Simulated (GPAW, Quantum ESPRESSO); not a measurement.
# O K ELNES/XANES of Ga2O3 (C2/m) from DFT, part 3 of 6

Aim: the O K edge of Ga2O3 (C2/m) by two routes, a Lanczos recursion (XSpectra) and a sum over empty bands (GPAW), to see which features are robust.

Quantum ESPRESSO 7.5 and GPAW 26.7.0; core-hole supercells, plane-wave PAW PBE.

So far. Step 2 (Ground state of the crystal (Quantum ESPRESSO)): The mesh shows a gap of 2.43 eV, so the hole is first treated in a charged cell, without the excited electron. Step 3 (Spectrum without a core hole, O atom 5 (Quantum …): Main maxima below 24 eV (height): 5.3 eV (1.46), 6.5 eV (1.72), 7.5 eV (1.72), 9.1 eV (1.72), 10.7 eV (2.31) and 13.2 eV (0.99). A K edge sees empty p states on the absorber.

## 8. Spectrum with FCH, O atom 5 (Quantum ESPRESSO)

Level of this step: X-ray absorption near-edge structure, plane-wave PAW PBE, one-electron final states by a Lanczos continued fraction (Quantum ESPRESSO).

The Lanczos recursion gives the spectrum without computing empty bands; each polarisation needs a run of its own on the full k mesh. xe0 is set between filled and empty states, and states below it are cut. The file of filecore holds the core orbital, taken from the hole-free data set.

xspectra.in reads:

```
&input_xspectra
   calculation='xanes_dipole', edge='K'
   prefix='x', outdir='tmp', xiabs=2, xe0=9.4865
   xonly_plot=.false., x_save_file='xanes.sav'
   xniter=3000, xcheck_conv=20, xerror=0.005
   xcoordcrys=.false., xepsilon(1)=1, xepsilon(2)=0, xepsilon(3)=0
/
&plot
   xnepoint=413, xemin=-10, xemax=45, terminator=.true., cut_occ_states=.true.
   xgamma=0.4
/
&pseudos
   filecore='../O.wfc'
/
&cut_occ
   cut_desmooth=0.1, cut_stepl=0.05, cut_stepu=0.05, cut_ierror=1e-5
/
4 4 3 0 0 0
```

xspectra_1.in, as its differences from xspectra.in of step 8:

```diff
@@ -5,3 +5,3 @@
    xniter=3000, xcheck_conv=20, xerror=0.005
-   xcoordcrys=.false., xepsilon(1)=1, xepsilon(2)=0, xepsilon(3)=0
+   xcoordcrys=.false., xepsilon(1)=0, xepsilon(2)=1, xepsilon(3)=0
 /
```

xspectra_2.in, as its differences from xspectra_1.in of step 8:

```diff
@@ -5,3 +5,3 @@
    xniter=3000, xcheck_conv=20, xerror=0.005
-   xcoordcrys=.false., xepsilon(1)=0, xepsilon(2)=1, xepsilon(3)=0
+   xcoordcrys=.false., xepsilon(1)=0, xepsilon(2)=0, xepsilon(3)=1
 /
```

The run is started by

```
$ OMP_NUM_THREADS=1 mpirun --oversubscribe --bind-to none -np 4 xspectra.x -nk 4 -in xspectra.in > xspectra.out
```

The program printed:

```text
     [... banner and references ...]
Reading input_file

     calculation: xanes_dipole

     xepsilon  [cartesian coordinates]:   1.000000   0.000000   0.000000

     xonly_plot: FALSE
        => complete calculation: Lanczos + spectrum plot

     filecore (core-wavefunction file): ../O.wfc

     main plot parameters:
        cut_occ_states: TRUE
        gamma_mode:  constant
        -> using xgamma [eV]:  0.40
        xemin [eV]: -10.00
        xemax [eV]:  45.00
        xnepoint:  413
        xe0 [eV]:   9.486500 (energy zero read in input file)

     WARNING: variable ef_r is obsolete

                      Reading SCF save directory: x.save

     tmp/x.save/

     Exchange-correlation= PBE
                           (   1   4   3   4   0   0   0)

     G-vector sticks info

                           Getting the Fermi energy

     From SCF save directory:
        ehomo [eV]:    8.4053 (highest occupied level)
        elumo [eV]:   10.5676 (lowest occupied level)
        ef    [eV]:    8.4053

     -> ef (in eV) will be written in x_save_file

                           Energy zero of the spectrum

     -> ef will NOT be used as energy zero of the spectrum
       (because xe0 read in input file)

     G-vector sticks info

     bravais-lattice index     =            0
     lattice parameter (alat)  =      12.3690  a.u.
     unit-cell volume          =    2114.0436 (a.u.)^3
     number of atoms/cell      =           30
     number of atomic types    =            3
     number of electrons       =       264.00
     number of Kohn-Sham states=          136
     kinetic-energy cutoff     =      50.0000  Ry
     charge density cutoff     =     360.0000  Ry
     Exchange-correlation= PBE
                           (   1   4   3   4   0   0   0)

     celldm(1)=  12.368967  celldm(2)=   0.000000  celldm(3)=   0.000000
     celldm(4)=   0.000000  celldm(5)=   0.000000  celldm(6)=   0.000000

     crystal axes: (cart. coord. in units of alat)
               a(1) = (   0.211751  -0.464007  -0.860151 )
               a(2) = (  -0.721274   0.232003  -0.860151 )
               a(3) = (   0.933025   0.696010   0.000000 )

     reciprocal axes: (cart. coord. in units 2 pi/alat)
               b(1) = (  0.535891 -0.718380 -0.643133 )
               b(2) = ( -0.535891  0.718380 -0.519454 )
               b(3) = (  0.535891  0.718380 -0.255604 )

     PseudoPot. #1 for Ga:     Pseudo is Projector augmented-wave + core cor, Zval = 13.0

     ../pp/O.pbe-n-kjpaw-1sch.UPF
     Pseudo is Projector augmented-wave + core cor, Zval =  7.0
     Shape of augmentation charge: PSQ
     Using radial grid of 1095 points,  4 beta functions with:
                l(1) =   0
                l(2) =   0
                l(3) =   1
                l(4) =   1
     Q(r) pseudized with 0 coefficients

     ../pp/O.pbe-n-kjpaw.UPF
     Pseudo is Projector augmented-wave + core cor, Zval =  6.0
     Shape of augmentation charge: PSQ
     Using radial grid of 1095 points,  4 beta functions with:
                l(1) =   0
                l(2) =   0
                l(3) =   1
                l(4) =   1
     Q(r) pseudized with 0 coefficients

     atomic species   valence    mass     pseudopotential
     Ga               13.00     1.00000     Ga( 1.00)
     O0                7.00     1.00000     O ( 1.00)
     O                 6.00     1.00000     O ( 1.00)

     No symmetry found

   Cartesian axes

     site n.     atom                  positions (alat units)
         1        Ga     tau(   1) = (  -0.0178227  -0.2320035  -1.1302551  )
         2        Ga     tau(   2) = (  -0.0178227   0.2320035  -1.1302551  )
         3        Ga     tau(   3) = (   0.7034516   0.4640070  -0.2701045  )
         4        Ga     tau(   4) = (   0.4413244   0.2320035  -0.5900461  )
         5        Ga     tau(   5) = (   0.4413244   0.6960105  -0.5900461  )
[...]
10        Ga     tau(  10) = (   0.4241220   0.4640070  -1.0368256  )
[...]
k(    3) = (   0.3572608   0.4789200  -0.1704026), wk =   0.0416667
        k(    4) = (  -0.1339728   0.1795950  -0.1298635), wk =   0.0416667
        k(    5) = (   0.0446576   0.4190550  -0.2150648), wk =   0.0416667
[...]
k(   46) = (   0.0000000  -0.0000000  -0.8719403), wk =   0.0416667
        k(   47) = (   0.1786304   0.2394600  -0.9571416), wk =   0.0416667
        k(   48) = (   0.3572608   0.4789200  -1.0423430), wk =   0.0416667

     Dense  grid:   243865 G-vectors     FFT dimensions: (  75,  90,  90)

     Smooth grid:   100969 G-vectors     FFT dimensions: (  60,  64,  72)

     The potential is recalculated from file :
     tmp/x.save/charge-density

     Starting wfcs are  180 atomic wfcs
     Checking if some PAW data can be deallocated...

               Reading core wavefunction file for the absorbing atom

     ../O.wfc successfully read

                              Attributing the PAW radii
                     for the absorbing atom [units: Bohr radius]

        PAW proj 1: r_paw(l= 0)= 1.95  (1.5*r_cut)
        PAW proj 2: r_paw(l= 0)= 1.95  (1.5*r_cut)
        PAW proj 3: r_paw(l= 1)= 2.03  (1.5*r_cut)
        PAW proj 4: r_paw(l= 1)= 2.03  (1.5*r_cut)

        NB: The calculation will not necessary use all these r_paw values.
            - For a edge in the electric-dipole approximation,
              only the r_paw(l=1) values are used.
            - For a K edge in the electric-quadrupole approximation,
              only the r_paw(l=2) values are used.

            - For a L2 or L3 edge in the electric-quadrupole approximation,

              all projectors (s, p and d) are used.

                          Starting XANES calculation
                     in the electric dipole approximation

     Method of calculation based on the Lanczos recursion algorithm
        - STEP 1: Construction of a kpoint-dependent Lanczos basis,
          in which the Hamiltonian is tridiagonal (each 'iter'
          corresponds to the calculation of one more Lanczos vector)
        - STEP 2: Calculation of the cross-section as a continued fraction
          averaged over the k-points.

     ... Begin STEP 1 ...

        Radial transition matrix element(s) used in the calculation of the
        initial vector of the Lanczos basis (|tilde{phi}_abs> normalized)
        | For PAW proj. (l=1) #1: radial matrix element =   0.158955460
        | For PAW proj. (l=1) #2: radial matrix element =   0.203554481

NB: the    12 k-point are not all listed below because npool=  4
        |-------------------------------------------------------------
        ! k-point #     1:  ( 0.0000,  0.0000, -0.0000),  0.0417,   1
        |-------------------------------------------------------------
 okvan= T
        |   Norm of the initial Lanczos vector: 0.10978362E+00
        |   Estimated error at iter     20:   1.00517134
        |   Estimated error at iter     40:   0.33134235
        |   Estimated error at iter     60:   0.59674020
        |   Estimated error at iter     80:   0.43310961
        |   Estimated error at iter    100:   0.23694896
[...]
!   => CONVERGED at iter    600 with error=  0.00415013
        |-------------------------------------------------------------
        ! k-point #     2:  ( 0.1786,  0.2395, -0.0852),  0.0417,   1
        |-------------------------------------------------------------
 okvan= T
        |   Norm of the initial Lanczos vector: 0.10979400E+00
[...]
!   => CONVERGED at iter    600 with error=  0.00412187
        |-------------------------------------------------------------
     [... 9 further k-points ...]
        ! k-point #    12:  (-0.0447,  1.0177, -0.5600),  0.0417,   1
        |-------------------------------------------------------------
 okvan= T
        |   Norm of the initial Lanczos vector: 0.10979713E+00
[...]
|   Estimated error at iter    660:   0.01045689
        |   Estimated error at iter    680:   0.00715170
        |   Estimated error at iter    700:   0.00726729
        !   => CONVERGED at iter    720 with error=  0.00352196

     Results of STEP 1 successfully written in x_save_file
     x_save_file name:
     ->  xanes.sav
     x_save_file version:  2

     ... End STEP 1 ...

     ... Begin STEP 2 ...

     The spectrum is calculated using the following parameters:
        xe0 [eV]:    9.4865
        the occupied states are elimintate from the spectrum
        xemin [eV]: -10.00
        xemax [eV]:  45.00
        xnepoint:  413
        constant broadening parameter [eV]:    0.400
        Core level energy [eV]:  -543.1
         (from electron binding energy of neutral atoms in X-ray data booklet)

     Cross-section successfully written in xanes.dat

     ... End STEP 2 ...

                                END JOB XSpectra
```

Elapsed: 11 min, on 4 MPI ranks of Arm Neoverse V1, shared host; peak memory 0.29 GiB; 45 min of CPU time.

The O K spectrum, O atom 5, full core hole (charged cell) (energy from the lowest empty level; intensity scaled to a mean of 1 over the first 20 eV; the points at xe0, where the cut of filled states can leave a spike, are interpolated; polarised curves are means over the symmetry-equivalent atoms):

| E (eV) | isotropic | ε ∥ x | ε ∥ y | ε ∥ z |
| --- | --- | --- | --- | --- |
| -2.0 | 0.04 | 0.05 | 0.05 | 0.02 |
| -1.5 | 0.05 | 0.07 | 0.06 | 0.03 |
| -1.0 | 0.06 | 0.08 | 0.07 | 0.03 |
| -0.5 | 0.08 | 0.10 | 0.09 | 0.04 |
| 0.0 | 0.10 | 0.14 | 0.12 | 0.04 |
| 0.5 | 0.15 | 0.22 | 0.17 | 0.06 |
| 1.0 | 0.24 | 0.37 | 0.25 | 0.09 |
| 1.5 | 0.38 | 0.62 | 0.38 | 0.13 |
| 2.0 | 0.61 | 1.02 | 0.62 | 0.19 |
| 2.5 | 1.02 | 1.56 | 1.21 | 0.28 |
| 3.0 | 1.61 | 2.36 | 2.06 | 0.42 |
| 3.5 | 2.11 | 2.70 | 3.15 | 0.48 |
| 4.0 | 2.13 | 2.68 | 3.16 | 0.54 |
| 4.5 | 1.88 | 2.35 | 2.72 | 0.55 |
| 5.0 | 1.76 | 2.11 | 2.55 | 0.63 |
| 5.5 | 1.71 | 1.63 | 2.59 | 0.91 |
| 6.0 | 1.90 | 1.39 | 2.77 | 1.54 |
| 6.5 | 1.70 | 1.35 | 1.91 | 1.82 |
| 7.0 | 1.52 | 1.51 | 1.40 | 1.66 |
| 7.5 | 1.53 | 1.54 | 1.51 | 1.56 |
| 8.0 | 1.33 | 1.32 | 1.52 | 1.17 |
| 8.5 | 1.32 | 1.43 | 1.32 | 1.23 |
| 9.0 | 1.55 | 1.77 | 1.30 | 1.58 |
| 9.5 | 1.47 | 1.93 | 1.10 | 1.38 |
| 10.0 | 1.53 | 1.98 | 1.16 | 1.44 |
| 10.5 | 1.40 | 1.61 | 1.17 | 1.42 |
| 11.0 | 1.05 | 1.05 | 0.87 | 1.22 |
| 11.5 | 0.76 | 0.69 | 0.62 | 0.98 |
| 12.0 | 0.61 | 0.53 | 0.50 | 0.80 |
| 12.5 | 0.57 | 0.52 | 0.47 | 0.71 |
| 13.0 | 0.64 | 0.62 | 0.51 | 0.81 |
| 13.5 | 0.62 | 0.56 | 0.56 | 0.76 |
| 14.0 | 0.55 | 0.46 | 0.55 | 0.64 |
| 14.5 | 0.50 | 0.45 | 0.48 | 0.58 |
| 15.0 | 0.50 | 0.49 | 0.47 | 0.53 |
| 15.5 | 0.59 | 0.61 | 0.54 | 0.62 |
| 16.0 | 0.66 | 0.67 | 0.61 | 0.69 |
| 16.5 | 0.61 | 0.64 | 0.54 | 0.66 |
| 17.0 | 0.58 | 0.55 | 0.51 | 0.68 |
| 17.5 | 0.53 | 0.46 | 0.43 | 0.72 |
| 18.0 | 0.49 | 0.46 | 0.43 | 0.58 |
| 18.5 | 0.50 | 0.50 | 0.49 | 0.50 |
| 19.0 | 0.49 | 0.49 | 0.50 | 0.48 |
| 19.5 | 0.46 | 0.43 | 0.51 | 0.44 |
| 20.0 | 0.47 | 0.41 | 0.57 | 0.44 |
| 20.5 | 0.43 | 0.35 | 0.50 | 0.43 |
| 21.0 | 0.43 | 0.37 | 0.52 | 0.40 |
| 21.5 | 0.47 | 0.40 | 0.57 | 0.43 |
| 22.0 | 0.51 | 0.45 | 0.60 | 0.47 |
| 22.5 | 0.54 | 0.46 | 0.64 | 0.51 |
| 23.0 | 0.54 | 0.45 | 0.66 | 0.50 |
| 23.5 | 0.56 | 0.48 | 0.68 | 0.52 |
| 24.0 | 0.59 | 0.49 | 0.69 | 0.58 |
| 24.5 | 0.55 | 0.45 | 0.63 | 0.58 |
| 25.0 | 0.59 | 0.45 | 0.69 | 0.63 |
| 25.5 | 0.67 | 0.49 | 0.82 | 0.69 |
| 26.0 | 0.67 | 0.54 | 0.82 | 0.66 |
| 26.5 | 0.78 | 0.63 | 0.92 | 0.78 |
| 27.0 | 0.85 | 0.71 | 1.00 | 0.82 |
| 27.5 | 0.96 | 0.87 | 1.14 | 0.87 |
| 28.0 | 1.06 | 1.01 | 1.30 | 0.86 |
| 28.5 | 1.26 | 1.23 | 1.55 | 0.98 |
| 29.0 | 1.36 | 1.38 | 1.61 | 1.10 |
| 29.5 | 1.46 | 1.59 | 1.48 | 1.32 |
| 30.0 | 1.50 | 1.82 | 1.21 | 1.47 |
| 30.5 | 1.39 | 1.70 | 1.03 | 1.44 |
| 31.0 | 1.23 | 1.41 | 0.88 | 1.40 |
| 31.5 | 0.98 | 1.11 | 0.64 | 1.18 |
| 32.0 | 0.75 | 0.84 | 0.45 | 0.97 |

Main maxima below 24 eV (height): 3.7 eV (2.22), 6.0 eV (1.90), 9.1 eV (1.56), 10.1 eV (1.53), 13.1 eV (0.65) and 15.9 eV (0.66). 

The hole costs E(hole) − E(ground) = 528.22 eV, and the lowest empty level of the hole cell lies at 10.57 eV, which puts the zero at 538.78 eV. One term is added: -8.91 eV, since the hole is spin-paired here and a spin-polarised one costs that much less in the free atom (computed apart). The photon energy is then 529.87 eV. The functional and the charged cell's background leave an error of a few eV in such absolute values.

## 9. Another broadening

The final state's lifetime shortens with energy, so measured features broaden above the edge; the saved Lanczos coefficients are redrawn with a width that grows.

xspectra_plot.in reads:

```
&input_xspectra
   calculation='xanes_dipole', edge='K'
   prefix='x', outdir='tmp', xiabs=2, xe0=9.4865
   xonly_plot=.true., x_save_file='xanes.sav'
   xniter=3000, xcheck_conv=20, xerror=0.005
   xcoordcrys=.false., xepsilon(1)=1, xepsilon(2)=0, xepsilon(3)=0
/
&plot
   xnepoint=413, xemin=-10, xemax=45, terminator=.true., cut_occ_states=.true.
   gamma_mode='variable', gamma_energy(1)=4, gamma_energy(2)=25, gamma_value(1)=0.3, gamma_value(2)=2.5
/
&pseudos
   filecore='../O.wfc'
/
&cut_occ
   cut_desmooth=0.1, cut_stepl=0.05, cut_stepu=0.05, cut_ierror=1e-5
/
4 4 3 0 0 0
```

The run is started by

```
$ OMP_NUM_THREADS=1 xspectra.x -in xspectra_plot.in > xspectra_plot.out
```

The program printed:

```text
     [... banner and references ...]
Reading input_file
     -------------------------------------------------------------------------

     calculation: xanes_dipole

     xonly_plot: TRUE
        => only the spectrum plot

     main plot parameters:
        cut_occ_states: TRUE
        gamma_mode:  variable
        -> first, constant up to point ( 4.00, 0.30) [eV]
        -> then, linear up to point (25.00, 2.50) [eV]
        -> finally, constant up to xemax
        xemin [eV]: -10.00
        xemax [eV]:  45.00
        xnepoint:  413
[...]
xemin [eV]: -10.00
        xemax [eV]:  45.00
        xnepoint:  413
        energy-dependent broadening parameter:
         -> first, constant up to point ( 4.00, 0.30) [eV]
         -> then, linear up to point (25.00, 2.50) [eV]
         -> finally, constant up to xemax
        Core level energy [eV]:  -543.1
         (from electron binding energy of neutral atoms in X-ray data booklet)

     Cross-section successfully written in xanes.dat

     -------------------------------------------------------------------------
                                END JOB XSpectra
     -------------------------------------------------------------------------
[key lines of the parts left out:]
Fermi level [eV]:   8.4053
```

Wall time 3.6 s (1 MPI rank); peak memory 0.05 GiB.

With a Lorentzian half width 0.3 eV up to 4 eV, rising linearly to 2.5 eV at 25 eV (counted from xe0, 1.1 eV below the zero used here), the maxima are 3.7 eV (2.25) and 6.0 eV (1.76).

## 10. Supercell with XCH, O atom 5 (Quantum ESPRESSO)

The holes are 6.5 Å apart. The excited electron is kept in the cell, where it fills the lowest empty states and screens the hole.

Changed against the first core-hole run: core hole to XCH.

scf.in reads:

```
&control
   calculation='scf', prefix='x', pseudo_dir='../pp', outdir='tmp', tprnfor=.true.
/
&system
   ibrav=0, nat=30, ntyp=3, nbnd=164
   ecutwfc=50, ecutrho=360
   occupations='smearing', smearing='gaussian', degauss=0.003
/
&electrons
   conv_thr=3.0e-07, electron_maxstep=120
   mixing_beta=0.5
/
ATOMIC_SPECIES
Ga 1.0 Ga.pbe-dnl-kjpaw.UPF
O0 1.0 O.pbe-n-kjpaw-1sch.UPF
O 1.0 O.pbe-n-kjpaw.UPF
CELL_PARAMETERS angstrom
  1.38598890 -3.03710000 -5.63000874
  -4.72101110 1.51855000 -5.63000874
  6.10700000 4.55565000 0.00000000
ATOMIC_POSITIONS crystal
Ga   0.88402000 0.43000000 0.11268000
Ga   0.55068667 0.76333333 0.44601333
Ga   0.21735333 0.09666667 0.77934667
Ga   0.44931333 0.23666667 0.55398667
Ga   0.11598000 0.57000000 0.88732000
Ga   0.78264667 0.90333333 0.22065333
Ga   0.77256667 0.02203333 0.84103333
Ga   0.43923333 0.35536667 0.17436667
Ga   0.10590000 0.68870000 0.50770000
Ga   0.56076667 0.64463333 0.82563333
Ga   0.22743333 0.97796667 0.15896667
Ga   0.89410000 0.31130000 0.49230000
O0   0.00850000 0.24810000 0.25630000
O    0.67516667 0.58143333 0.58963333
O    0.34183333 0.91476667 0.92296667
O    0.32483333 0.41856667 0.41036667
O    0.99150000 0.75190000 0.74370000
O    0.65816667 0.08523333 0.07703333
O    0.53550000 0.02770000 0.68110000
O    0.20216667 0.36103333 0.01443333
O    0.86883333 0.69436667 0.34776667
O    0.79783333 0.63896667 0.98556667
O    0.46450000 0.97230000 0.31890000
O    0.13116667 0.30563333 0.65223333
O    0.24203333 0.86776667 0.53876667
O    0.90870000 0.20110000 0.87210000
O    0.57536667 0.53443333 0.20543333
O    0.09130000 0.79890000 0.12790000
O    0.75796667 0.13223333 0.46123333
O    0.42463333 0.46556667 0.79456667
K_POINTS automatic
3 3 3 0 0 0
```

The run is started by

```
$ OMP_NUM_THREADS=1 mpirun --oversubscribe --bind-to none -np 4 pw.x -nk 4 -in scf.in > scf.out
```

The program printed:

```text
     [... banner and references ...]
[banner, memory and clock lines left out]
G-vector sticks info

     bravais-lattice index     =            0
     lattice parameter (alat)  =      12.3690  a.u.
     unit-cell volume          =    2114.0436 (a.u.)^3
     number of atoms/cell      =           30
     number of atomic types    =            3
     number of electrons       =       265.00
     number of Kohn-Sham states=          164
     kinetic-energy cutoff     =      50.0000  Ry
     charge density cutoff     =     360.0000  Ry
     scf convergence threshold =      3.0E-07
     mixing beta               =       0.5000
     number of iterations used =            8  plain     mixing
     Exchange-correlation= SLA  PW   PBX  PBC
                           (   1   4   3   4   0   0   0)

     celldm(1)=  12.368967  celldm(2)=   0.000000  celldm(3)=   0.000000
     celldm(4)=   0.000000  celldm(5)=   0.000000  celldm(6)=   0.000000

     crystal axes: (cart. coord. in units of alat)
               a(1) = (   0.211751  -0.464007  -0.860151 )
               a(2) = (  -0.721274   0.232003  -0.860151 )
               a(3) = (   0.933025   0.696010   0.000000 )

     reciprocal axes: (cart. coord. in units 2 pi/alat)
               b(1) = (  0.535891 -0.718380 -0.643133 )
               b(2) = ( -0.535891  0.718380 -0.519454 )
               b(3) = (  0.535891  0.718380 -0.255604 )

     PseudoPot. #1 for Ga:     Pseudo is Projector augmented-wave + core cor, Zval = 13.0

     ../pp/O.pbe-n-kjpaw-1sch.UPF
     Pseudo is Projector augmented-wave + core cor, Zval =  7.0
     Shape of augmentation charge: PSQ
[...]
Davidson diagonalization with overlap
     ethr =  2.39E-10,  avg # of iterations =  1.9

     End of self-consistent calculation

          k = 0.0000 0.0000-0.0000 ( 12593 PWs)   bands (ev):

   -14.8941 -10.5017  -9.6396  -9.5726  -9.4782  -9.4570  -9.3888  -9.2892
    -9.2520  -9.2003  -9.0683  -8.9905  -8.9380  -8.8946  -8.8696  -8.8416
    -8.6963  -8.6201  -5.3722  -5.2538  -4.9910  -4.9228  -4.9110  -4.8841
[...]
16.1440  16.4500  16.7375  17.1459  17.2221  17.3808  17.7006  17.7533
    18.1340  18.1718  18.4992  18.6305  19.3575  19.4160  19.5031  19.6816
    19.8365  20.0106  20.1378  20.3556

     [... bands of 13 further k-points ...]

     the Fermi energy is    12.2446 ev

!    total energy              =   -4096.50477592 Ry
     total all-electron energy =    -49328.005290 Ry
     estimated scf accuracy    <       0.00000012 Ry
     smearing contrib. (-TS)   =      -0.00009989 Ry
     internal energy E=F+TS    =   -4096.50467604 Ry

     The total energy is F=E-TS. E is the sum of the following terms:
     one-electron contribution =   -1232.99795685 Ry
     hartree contribution      =     880.61519915 Ry
     xc contribution           =    -661.86118765 Ry
     ewald contribution        =   -1646.49566159 Ry
     one-center paw contrib.   =   -1435.76506911 Ry

     convergence has been achieved in  11 iterations

     Forces acting on atoms (cartesian axes, Ry/au):

     atom    1 type  1   force =    -0.11808436   -0.00044867   -0.02503862
     atom    2 type  1   force =     0.00134314    0.01251631   -0.00350499
     atom    3 type  1   force =     0.00026651   -0.01198799   -0.00245308
[...]
atom   29 type  3   force =     0.00031612   -0.01271345   -0.01494304
     atom   30 type  3   force =     0.00923928   -0.00036380   -0.00095770

     Total force =     0.236522     Total SCF correction =     0.000676

     XML data file, charge density, pseudopotentials, collected wavefunctions
```

The job ended after 7.1 min (4 MPI ranks; peak memory 0.59 GiB).

Energy with the hole: -671141.702 eV, cores included.

(Part 3 of 6 ends here.)

[Banner, clock and machine lines of the logs are left out without a mark of their own.]

[Logs are printed without paths, hosts, clocks, repeated set-up lines and the standing remarks that a program may print on its own settings, such as how far it seeks lower states.]

[Hosts, paths, dates, database ids (printed as entryN), source tags and the programs' standing remarks are cut or masked in the printed files.]

[Lists of maxima count a maximum above −3 eV only where it reaches 4 % of the highest in the window and stands out from its surroundings by 2 % of it (1.5 % where it reaches 55 %); shoulders and weaker maxima are passed over, and of the rest the first, up to two pre-edge ones and the few strongest are named.]
